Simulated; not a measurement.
Entries from a set of simulations; values are calculated unless marked as measured.

## Na2Ir, from a guessed structure to a relaxed one

Symmetry: Fm-3m, No. 225, cubic system. The conventional cell has a = 6.795 Å, b = 6.795 Å, c = 6.795 Å, α = 90.00°, β = 90.00°, γ = 90.00°. Nearest to Ir lie 8 Na at 2.94 Å. Na has 4 Ir at 2.94 Å nearest. Farther neighbours are not listed.

```yaml
method: DFT, PBEsol, plane-wave PAW, files of the set soft_1, scalar-relativistic, no spin, cell and ions relaxed at zero pressure; PAW set soft_1 (and 1 further level or step)
program: unnamed code
settings_of_one_run: cutoff 420 eV, 7×7×7 k-mesh, Fermi-Dirac occupations, smearing width 0.05 eV, PAW set soft 1
cost: 2 runs, 6.6 s in all on 4 threads of Intel Xeon Platinum 8375C at 2.90GHz (Ice Lake), shared host (the runs of this entry)
notes: Bands cross the Fermi level, so it is a metal or semimetal at this level. The electron count is odd, which forces that without spin polarisation or a larger cell. Spin-orbit coupling is left out, which can matter for elements this heavy. The runs have no spin, and magnetism wasn’t tested.
space_group_relaxed: Fm-3m
conventional_cell: a = 6.795, b = 6.795, c = 6.795 Å; α = 90.0°, β = 90.0°, γ = 90.0°
volume_per_atom: 26.14 Å³ (guess 20.29)
```

Na2Ir relaxes to Fm-3m with a = 6.795, b = 6.795 and c = 6.795 Å. The guessed volume was 22 % too small.

[Logs are printed without paths, hosts, clocks, repeated set-up lines and the standing remarks that a program may print on its own settings, such as how far it seeks lower states.]

[Hosts, paths, dates, database ids (printed as entryN), source tags and the programs' standing remarks are cut or masked in the printed files.]
